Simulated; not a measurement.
## From PBEsol to G0W0: MgI2 (1T monolayer)

Wanted: the gap of MgI2 (1T monolayer) with a many-body correction, and the time that it takes.

Program: an electronic-structure code. Level of theory: PBEsol, then G0W0 on it, plane waves, PAW. Results are calculated unless marked as measured.

Most raw output is cut from this account.

## Step 1: The starting structure

The cell holds 3 atoms: 1 Mg and 2 I. Cell: a = 4.210 Å, b = 4.210 Å, c = 33.900 Å, α = 90.0°, β = 90.0°, γ = 120.0°. It derives from I2Mg1. Vacuum lies along c.

The start is a generated structure, not a measured one. Spin-orbit coupling is left out unless a step names it. The default PAW set here is soft_2. Its files were made with PBE. The Coulomb interaction is cut off across the vacuum.

## Step 2: Relaxing the structure

The structure is relaxed first.

This step: DFT, PBEsol-D3(BJ), plane waves, PAW.

input.yaml

```yaml
crystal:
  lattice:
    - [4.21, 0.0, 0.0]
    - [-2.105, 3.6459669499, 0.0]
    - [0.0, 0.0, 33.9]
  atoms:
    - { symbol: Mg, position: [0.0, 0.0, 0.5] }
    - { symbol: I, position: [0.3333333333, 0.6666666667, 0.5492625369] }
    - { symbol: I, position: [0.6666666667, 0.3333333333, 0.4507374631] }
  periodic: [true, true, false]
kpoints:
  mp_grid: { grid: [6, 6, 1] }
hamiltonian:
  xc: pbesol
  dispersion: d3bj
scf:
  occupations: { method: fermi_dirac, width: 0.02 }
relax:
  f_tol: 0.01
  max_steps: 100
  cell: {}
```

Command:

```console
$ dft run input.yaml --threads 8 --pin off --max-ram 17510MiB --backend cpu --events-out ev --progress --plain --runs-dir out
```

Elapsed: 4.5 s, on 8 threads of Arm Neoverse V1, shared host; peak memory 0.87 GiB; 30 s of CPU time.

Step by step:

| step | energy less that of the first step (eV) | largest force component (eV/Å) | volume (Å³) |
| --- | --- | --- | --- |
| 1 | 0.0000 | 0.1891 | 520.35 |
| 2 | -0.0309 | 0.0598 | 507.52 |
| 3 | -0.0476 | 0.0299 | 487.59 |
| 4 | -0.0478 | 0.0016 | 486.85 |
| 5* | -0.0470 | 0.0016 | 486.85 |

Relaxation steps marked * repeat the geometry before them on a plane-wave basis chosen anew for their cell, so energy and pressure can jump there.

The run keeps the 12 symmetry operations that it works with, so distortions that break them were not tested.

| cell as run | before | after | change |
| --- | --- | --- | --- |
| a (Å) | 4.210 | 4.072 | -3.3 % |
| b (Å) | 4.210 | 4.072 | -3.3 % |

Final coordinates:

```xyz
3
Lattice="4.0722 0.0000 0.0000 -2.0361 3.5267 0.0000 0.0000 0.0000 33.9000" Properties=species:S:1:pos:R:3
Mg    0.0000    0.0000   16.9500
I     0.0000    2.3511   18.6293
I     2.0361    1.1756   15.2707
```

## Step 3: Bands along the symmetry lines

Levels along a band path and on the mesh show where this functional puts the band edges.

This step: DFT, PBEsol, plane waves, PAW.

The cell differs from the one that the last finished run ended in (c 33.900 → 29.900 Å).

input.yaml

```yaml
crystal:
  lattice:
    - [4.0722385127, 0.0, 0.0]
    - [-2.0361192563, 3.5266620022, 0.0]
    - [0.0, 0.0, 29.9]
  atoms:
    - { symbol: Mg, position: [0.0, 0.0, 0.5] }
    - { symbol: I, position: [0.3333333333, 0.6666666667, 0.5561655048] }
    - { symbol: I, position: [0.6666666667, 0.3333333333, 0.4438344952] }
  periodic: [true, true, false]
kpoints:
  mp_grid: { grid: [6, 6, 1] }
  band_path:
    path:
      - [0, 0, 0]
      - [0.5, 0, 0]
      - [0.3333333333333, 0.3333333333333, 0]
      - [0, 0, 0]
    npoints: 10
hamiltonian:
  xc: pbesol
scf:
  occupations: { method: fermi_dirac, width: 0.02 }
  n_extra_bands: 5
output:
  eigenvalues: true
  forces: true
  stress: true
  write_density: true
  write_potential: true
  elf: true
  volumetric_format: npy
```

Run time: 2.6 s. Hardware: 8 threads; peak memory 0.83 GiB; 17 s of CPU time.

This step gave:

```
filled bands                    : 22
gap                             : 3.586 eV
valence top at                  : Γ
conduction bottom at            : M
least direct gap                : 4.123 eV
cell height                     : 29.9 Å
thickness between outer atoms   : 3.359 Å
ionisation potential (top face) : 6.273 eV
electron affinity (top face)    : 2.687 eV
```

Over mesh and path the gap is 3.586 eV, from k = Γ to k = (0.500, 0.000, 0.000). The least direct gap found is 4.123 eV, at k = (0.500, 0.000, 0.000).

Electronic bands along the path, in eV, zero at the top of the highest nominally filled band:

| point | band 19 | band 20 | band 21 | band 22 | band 23 | band 24 | band 25 | band 26 |
| --- | --- | --- | --- | --- | --- | --- | --- | --- |
| Γ | -0.28 | -0.28 | 0.00 | 0.00 | 4.13 | 4.86 | 5.95 | 6.01 |
| halfway | -1.47 | -0.85 | -0.72 | -0.25 | 4.55 | 5.45 | 5.99 | 6.67 |
| M | -1.58 | -1.25 | -0.88 | -0.54 | 3.59 | 5.33 | 5.40 | 6.41 |
| halfway | -1.99 | -1.67 | -0.97 | -0.81 | 4.17 | 6.07 | 6.11 | 6.67 |
| K | -2.67 | -2.18 | -0.94 | -0.94 | 4.39 | 6.28 | 6.28 | 8.00 |
| halfway | -1.84 | -0.91 | -0.86 | -0.54 | 4.89 | 5.89 | 6.09 | 6.74 |
| Γ | -0.28 | -0.28 | 0.00 | 0.00 | 4.13 | 4.86 | 5.95 | 6.01 |

Valence density in the ca plane at fractional y = 0.000, with atoms of Mg within 0.2 Å of it. It is the smooth field of the valence electrons, not physical close to the nuclei.

Values in units of 1e0 e/Å³, 6 rows by 16 columns, each cell a mean:
```
0.0 0.0 0.0 0.0 0.0 0.0 0.0 0.1 2.3 4.3 0.1 0.0 0.0 0.0 0.0 0.0
0.0 0.0 0.0 0.0 0.0 0.0 0.1 0.2 0.1 0.1 0.2 0.1 0.0 0.0 0.0 0.0
0.0 0.0 0.0 0.0 0.0 0.0 0.1 0.3 0.1 0.1 0.3 0.2 0.0 0.0 0.0 0.0
0.0 0.0 0.0 0.0 0.0 0.0 0.1 0.3 0.1 0.1 0.3 0.2 0.0 0.0 0.0 0.0
0.0 0.0 0.0 0.0 0.0 0.0 0.0 0.1 0.2 0.2 0.1 0.1 0.0 0.0 0.0 0.0
0.0 0.0 0.0 0.0 0.0 0.0 0.0 0.1 4.2 8.0 0.1 0.0 0.0 0.0 0.0 0.0
```
Columns run along c (16.0 Å, from fractional 0.20 to 0.74 of the cell), rows up along a (4.1 Å). Atoms in or near the plane, at fractional coordinates: Mg at (0.50, 0.00).

Electrostatic potential energy in the ca plane at fractional y = 0.000, with atoms of Mg within 0.2 Å of it. With pseudopotentials it is smooth inside the atoms' cores, unlike the true potential.

Ten even steps from '0' (-19 eV) to '9' (0 eV), each cell a mean:
```
99999999999999999999873000036899999999999999
99999999999999999999875100157899999999999999
99999999999999999998877544577889999999999999
99999999999999999987777777777778999999999999
99999999999999999876567888876567899999999999
99999999999999999875457888876457899999999999
99999999999999999976667888876667899999999999
99999999999999999988777666677788999999999999
99999999999999999999876311367889999999999999
99999999999999999999874000047899999999999999
99999999999999999999862000026899999999999999
```
Columns run along c (16.0 Å, from fractional 0.20 to 0.74 of the cell; values clipped at the 3rd and 97th percentile), rows up along a (4.1 Å). Atoms in or near the plane, at fractional coordinates: Mg at (0.50, 0.00).

## Step 4: One-shot GW

G0W0 replaces the xc potential by a self-energy built once from the orbitals of the start. Levels are corrected in the window of bands that the input names, at points of the mesh.

This step: G0W0 on PBEsol, plane waves, PAW.

input.yaml, the sections that differ from step 3:

```yaml
kpoints:
  mp_grid: { grid: [3, 3, 1] }
scf:
  occupations: { method: fixed }
  convergence: { dr2_threshold: 1.0e-10 }
gw:
  n_empty_bands: 510
  ecut_chi: 65.0
  qp_bands: [v2, c2]
  qp_kpoints: band_edges
  screening: { model: contour_deformation }
# crystal, hamiltonian: as in step 3
# output: removed
```

It took 31 s on 8 threads; peak memory 2.7 GiB.

This step gave:

```yaml
bands_summed: 532
plane_waves_in_the_screening_matrix: 525
q_points_in_the_mesh: 9
g0w0_gap_over_the_corrected_points: 6.033 eV
k_of_the_valence_top: 0, 0, 0
k_of_the_conduction_bottom: 0, 0.3333, 0
starting_gap_on_the_mesh: 4.038 eV
z_at_the_valence_top: 0.7883
z_at_the_conduction_bottom: 0.8068
least_direct_g0w0_gap_over_the_corrected_points: 6.088 eV
```

Over all 3 irreducible mesh points the G0W0 gap is 6.033 eV, from k = Γ to k = (0.000, 0.333, 0.000). The PBEsol gap of this run on the mesh is 4.038 eV. The two states that bound the G0W0 gap lie that far apart at the start, so the correction of the gap is 6.033 − 4.038 = +1.995 eV. The start of this run differs from the step before in mesh (6×6×1 and 3×3×1).

Labels follow the order of the start: v1 is the top filled band, c1 the lowest empty one; levels that stay degenerate share a row, the window can cut a multiplet, doubted levels are not marked in this list, bands outside the window were not corrected, and the list may be a part of the corrected levels. The levels before and after the correction (eV, zero at the valence-band top of each column):

|  | conduction bottom | valence top |
| --- | --- | --- |
| Kohn-Sham | 4.04 | 0.00 |
| G0W0 | 6.03 | 0.00 |

|  | level | occupation | energy (eV) |
| --- | --- | --- | --- |
| Kohn-Sham | Γ v2-v1 | 2 | 0.000 |
| Kohn-Sham | Γ c1 | 0 | 4.108 |
| Kohn-Sham | Γ c2 | 0 | 4.846 |
| Kohn-Sham | (0 0.333 0) v2 | 2 | -0.746 |
| Kohn-Sham | (0 0.333 0) v1 | 2 | -0.396 |
| Kohn-Sham | (0 0.333 0) c1 | 0 | 4.038 |
| Kohn-Sham | (0 0.333 0) c2 | 0 | 5.329 |
| G0W0 | Γ v2-v1 | 2 | 0.000 |
| G0W0 | Γ c1 | 0 | 6.088 |
| G0W0 | Γ c2 | 0 | 6.859 |
| G0W0 | (0 0.333 0) v2 | 2 | -0.801 |
| G0W0 | (0 0.333 0) v1 | 2 | -0.426 |
| G0W0 | (0 0.333 0) c1 | 0 | 6.033 |
| G0W0 | (0 0.333 0) c2 | 0 | 7.175 |

The parts of the quasiparticle energy for the two states that bound the G0W0 gap, in eV on the run's own scale (QP = start + Σx + Σc − Vxc, with Σc at the quasiparticle energy):

| edge | k | band | start | Σx | Σc | Vxc | Z | QP |
| --- | --- | --- | --- | --- | --- | --- | --- | --- |
| valence top | Γ | 21 | −6.235 | −18.025 | 1.736 | −15.235 | 0.788 | −7.289 |
| conduction bottom | (0.000, 0.333, 0.000) | 23 | −2.197 | −6.303 | −3.406 | −10.649 | 0.807 | −1.257 |

## Step 5: Spin-orbit coupling in PBEsol

This run has two-component orbitals with spin-orbit coupling.

This step: DFT, PBEsol with spin-orbit coupling, plane waves, PAW.

input.yaml, the sections that differ from step 4:

```yaml
kpoints:
  mp_grid: { grid: [6, 6, 1] }
  band_path:
    path: [[0.0, 0.0, 0.0], [0.5, 0.0, 0.0], [0.3333333333, 0.3333333333, 0.0]]
    npoints: 1
scf:
  occupations: { method: fixed }
  n_extra_bands: 10
magnetization:
  noncollinear: true
  spin_orbit: true
output:
  eigenvalues: true
  forces: true
  stress: true
# crystal, hamiltonian: as in step 4
# gw: removed
```

The job ended after 9.3 s (8 threads; peak memory 2 GiB).

This step gave:

```yaml
gap: 3.222 eV
valence_top_at: Γ
conduction_bottom_at: M
least_direct_gap: 3.764 eV
cell_height: 29.9 Å
thickness_between_outer_atoms: 3.359 Å
ionisation_potential_top_face: 5.899 eV
electron_affinity_top_face: 2.677 eV
```

Over mesh and listed points the gap is 3.222 eV, from k = Γ to k = (0.500, 0.000, 0.000). The least direct gap found is 3.764 eV, at k = Γ. PBEsol+SOC against PBEsol: 3.222 − 3.586 = −0.364 eV, with the same mesh, set of files (read in its fully relativistic form for the spin-orbit run) and cutoff, and both edges at the same k points. The spin-orbit run sees mesh and listed points alone, so its gap is an upper bound: the coupling can move an edge off these points, and the change over the zone, its sign included where it is small, is not known.

## Step 6: Side by side

Each gap is the least one over the points named; times are wall times on shared hosts, not benchmarks. A G0W0 time includes the run's own self-consistent start. Runs with listed points see these and the mesh alone, so an edge that moves elsewhere is missed. Rows marked * are further runs, not shown as steps, whose inputs differ from the G0W0 step on the same start in the columns given; solver thresholds can differ too.

| level | mesh | files, cutoff | bands summed, screening | points | gap (eV) | valence top | conduction bottom | least direct gap (eV) | time |
| --- | --- | --- | --- | --- | --- | --- | --- | --- | --- |
| PBEsol | 6×6×1 | soft_2 PAW, 420 eV | - | mesh and path | 3.586 | Γ | (0.500, 0.000, 0.000) | 4.123 | 2.6 s |
| PBEsol+SOC | 6×6×1 | soft_2 PAW, 420 eV | - | mesh and listed points | 3.222 | Γ | (0.500, 0.000, 0.000) | 3.764 | 9.3 s |
| G0W0@PBEsol* | 3×3×1 | soft_2 PAW, 420 eV | 232, 36 eV | all 3 irreducible mesh points | 5.887 | Γ | Γ | 5.887 | 7.6 s |
| G0W0@PBEsol | 3×3×1 | soft_2 PAW, 420 eV | 532, 65 eV | all 3 irreducible mesh points | 6.033 | Γ | (0.000, 0.333, 0.000) | 6.088 | 31 s |

## Step 7: Summary of results

| Quantity | Value |
| --- | --- |
| PBEsol gap over mesh and path | 3.586 eV, from k = Γ to k = (0.500, 0.000, 0.000) |
| G0W0@PBEsol gap over all 3 irreducible mesh points | 6.033 eV, from k = Γ to k = (0.000, 0.333, 0.000) |
| PBEsol+SOC gap over mesh and listed points | 3.222 eV |
| GW settings | 3×3×1 mesh, 510 empty bands, screening to 65 eV |
| known limits | finite bands, screening cutoff and k mesh; no spin-orbit coupling in G0W0; screening cutoff under 40 eV in some runs |

In words: Over all 3 irreducible mesh points the G0W0 gap is 6.033 eV, from k = Γ to k = (0.000, 0.333, 0.000). The PBEsol gap of this run on the mesh is 4.038 eV. The two states that bound the G0W0 gap lie that far apart at the start, so the correction of the gap is 6.033 − 4.038 = +1.995 eV. The valence state moves by −7.289 − (−6.235) = −1.054 eV and the conduction state by −1.257 − (−2.197) = +0.940 eV, on the run's own scale; how far single levels stand from their limit in bands is not shown. Over mesh and path, PBEsol puts the conduction bottom at k = (0.500, 0.000, 0.000), where no G0W0 correction was computed. The G0W0 gap over the whole zone is therefore not known from this run; at its settings it can only be equal to or under the 6.033 eV found, and no correction is carried over from another point. For the start itself the gap is 3.586 eV over mesh and path and 4.038 eV on the mesh of the G0W0 run, in runs that differ in mesh (6×6×1 and 3×3×1). From 232 bands and 36 eV to 532 bands and 65 eV the gap moves by 6.033 − 5.887 = +0.146 eV; bands and screening cutoff rise together, so their parts are not told apart. The states that bound the gap change along the series, so no limit is drawn and it is not known. PBEsol+SOC against PBEsol: 3.222 − 3.586 = −0.364 eV, with the same mesh, set of files (read in its fully relativistic form for the spin-orbit run) and cutoff, and both edges at the same k points. The spin-orbit run sees mesh and listed points alone, so its gap is an upper bound: the coupling can move an edge off these points, and the change over the zone, its sign included where it is small, is not known. What spin-orbit coupling does to the G0W0 levels was not computed, so no sum with the G0W0 gap is formed. The G0W0 runs are scalar-relativistic. No pair of G0W0 runs that differ in the mesh alone is shown (3×3×1 is a supercell whose nearest images lie 12 Å apart), so the error from the mesh is not known here. G0W0 is shown with one set of atomic data (soft_2 PAW), so the error from the files is not known here. A screening cutoff under 40 eV is crude: G0W0@PBEsol with 232 bands at 36 eV.

[Paths, hosts, dates, memory and timing lines, banners, echoed tables and standing remarks are left out of the program output.]

[Logs are printed without paths, hosts, clocks, repeated set-up lines and the standing remarks that a program may print on its own settings, such as how far it seeks lower states.]

[Runs of the session that timed out or met a known fault of the program may be left out.]

[Cells called generated may have been cut or substituted from an entry of the Crystallography Open Database or the Materials Project.]

[Hosts, paths, dates, database ids (printed as entryN), source tags and the programs' standing remarks are cut or masked in the printed files.]
